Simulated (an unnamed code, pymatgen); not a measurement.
# What does AlSn3B4 look like in a diffractometer?

```
sample
1.0
    5.5954262800     0.0000000000     0.0000000000
    0.0000000000     3.7551981100     0.0000000000
   -0.0314630600     0.0000000000     6.5768927500
Sn Al B
3 1 4
Direct
0.17917000 0.00000000 0.98141000
0.81228000 0.00000000 0.47592000
0.32382000 0.50000000 0.47953000
0.68795000 0.50000000 0.97546000
0.69267000 0.50000000 0.65408000
0.18293000 0.00000000 0.63992000
0.79061000 0.00000000 0.13419000
0.33889000 0.50000000 0.13919000
```

The structure is made up (other elements in a known structure type) and was relaxed with DFT (r2SCAN) in that symmetry; it need not be stable.

Give the powder pattern for Cu Kα1 X-rays, λ = 1.54056 Å, 2θ from 0° to 45° (the 25 strongest lines; isotropic B of 0.63 Å² (Sn), 1.1 Å² (Al) and 1.23 Å² (B)).

```csv
2θ (°),d (Å),I,hkl
13.452,6.5769,27.6,001
15.825,5.5954,16.2,100
20.776,4.2718,11.9,1 0 -1
20.876,4.2517,11.6,101
23.673,3.7552,7.8,010
27.093,3.2884,90.7,002
27.325,3.2611,10.9,011
28.604,3.1181,42.9,110
31.463,2.8410,3.8,1 0 -2
31.598,2.8292,3.0,102
31.699,2.8204,100.0,1 1 -1
31.766,2.8146,97.4,111
31.963,2.7977,33.7,200
34.758,2.5789,27.2,2 0 -1
34.881,2.5700,28.2,201
36.282,2.4739,5.3,012
39.751,2.2657,16.0,1 1 -2
39.862,2.2596,12.9,112
40.161,2.2435,5.8,210
41.141,2.1923,1.8,003
42.278,2.1359,11.2,2 0 -2
42.488,2.1258,12.6,202
42.488,2.1259,2.6,2 1 -1
42.592,2.1209,2.0,211
44.417,2.0379,1.9,103
```

The strongest lines are 1 1 -1 at 31.70°, 111 at 31.77° and 002 at 27.09°. Calculated with pymatgen: kinematic powder X-ray diffraction, neutral independent atoms without anomalous dispersion, Lorentz-polarisation factor of an unpolarised beam without monochromator. The library's third form-factor coefficient of Sn was corrected from 2.118 to 2.78.

Intensity goes as |F|² × multiplicity × Lorentz-polarisation factor, with F = Σ f exp(−B s²) × Σ exp 2πi(hx + ky + lz) over the elements, s = sin θ/λ (f in electrons):

| hkl | s (Å⁻¹) | Sn: f·T × phase sum | Al: f·T × phase sum | B: f·T × phase sum | abs F | m | LP | I |
| --- | --- | --- | --- | --- | --- | --- | --- | --- |
| 1 1 -1 | 0.177 | 40.86 × (-0.75+2.63i) | 9.22 × (0.23+0.97i) | 2.85 × (-2.80-2.29i) | 115.9 | 4 | 24.0 | 100.0 |
| 002 | 0.152 | 42.57 × (2.89-0.78i) | 9.78 × (0.95-0.30i) | 3.20 × (-0.84+3.89i) | 132.0 | 2 | 33.6 | 90.7 |
| 011 | 0.153 | 42.48 × (1.00-0.09i) | 9.75 × (-0.99+0.15i) | 3.18 × (-0.05+0.03i) | 32.6 | 4 | 33.0 | 10.9 |

For 1 1 -1, |F| is 81 % of what all atoms in phase would give; for 011 it is 22 %.

Predict the lines for neutrons of λ = 1.909 Å (absorption by B left out), 0° to 55° (lines of intensity 1 or more), with no thermal factor.

```tsv
2θ (°)	d (Å)	I	hkl
16.690	6.5769	3.0	001
19.644	5.5954	1.0	100
25.822	4.2718	2.7	1 0 -1
29.450	3.7552	1.6	010
33.747	3.2884	80.6	002
34.039	3.2611	2.0	011
35.651	3.1181	89.0	110
39.263	2.8410	2.3	1 0 -2
39.562	2.8204	98.3	1 1 -1
39.647	2.8146	83.5	111
39.897	2.7977	100.0	200
43.446	2.5789	19.5	2 0 -1
43.604	2.5700	30.1	201
45.389	2.4739	2.9	012
49.832	2.2657	23.5	1 1 -2
49.974	2.2596	7.1	112
50.358	2.2435	7.6	210
53.088	2.1359	11.6	2 0 -2
53.359	2.1259	3.7	2 1 -1
53.359	2.1259	21.8	202
53.494	2.1209	2.0	211
```

The strongest lines are 200 at 39.90°, 1 1 -1 at 39.56° and 110 at 35.65°. Calculated with pymatgen: kinematic powder neutron diffraction, constant wavelength, bound coherent scattering lengths of natural elements, Lorentz factor 1/(sin² θ cos θ), nuclear scattering alone.

Intensity goes as |F|² × multiplicity × Lorentz factor, with F = Σ b exp(−B s²) × Σ exp 2πi(hx + ky + lz) over the elements, s = sin θ/λ (b in fm):

| hkl | s (Å⁻¹) | Sn: b·T × phase sum | Al: b·T × phase sum | B: b·T × phase sum | abs F | m | L | I |
| --- | --- | --- | --- | --- | --- | --- | --- | --- |
| 200 | 0.179 | 6.22 × (-1.94-0.73i) | 3.45 × (-0.71+0.70i) | 5.30 × (-2.73+0.02i) | 29.0 | 2 | 9.1 | 100.0 |
| 110 | 0.160 | 6.22 × (1.26-0.92i) | 3.45 × (0.38+0.92i) | 5.30 × (1.54+0.03i) | 17.5 | 4 | 11.2 | 89.0 |
| 111 | 0.178 | 6.22 × (-0.03+2.76i) | 3.45 × (0.52+0.86i) | 5.30 × (2.89-2.31i) | 18.7 | 4 | 9.2 | 83.5 |

For 200, |F| is 67 % of what all atoms in phase would give; for 110 it is 40 %.

Scattering powers: Sn Z = 50, b = 6.225 fm, Al Z = 13, b = 3.449 fm and B Z = 5, b = 5.3 fm.

Natural B absorbs thermal neutrons strongly, which the calculation leaves out; a real measurement needs a thin or isotope-enriched sample.

Wall times of the underlying runs (AlSn3B4), all on 4 threads of Arm Neoverse V2, shared host:

| program | run | level | atoms | k-mesh | cutoff | wall time |
| --- | --- | --- | --- | --- | --- | --- |
| pymatgen | X-ray powder pattern | – | – | – | – | 1.5 s |
| pymatgen | neutron powder pattern | – | – | – | – | 1.1 s |
| unnamed code | cell relaxation | r2SCAN | 8 | 5×8×5 | 500 eV | 3.9 min |

[Logs are printed without paths, hosts, clocks, repeated set-up lines and the standing remarks that a program may print on its own settings, such as how far it seeks lower states.]

[A formula made up here can match a known compound.]
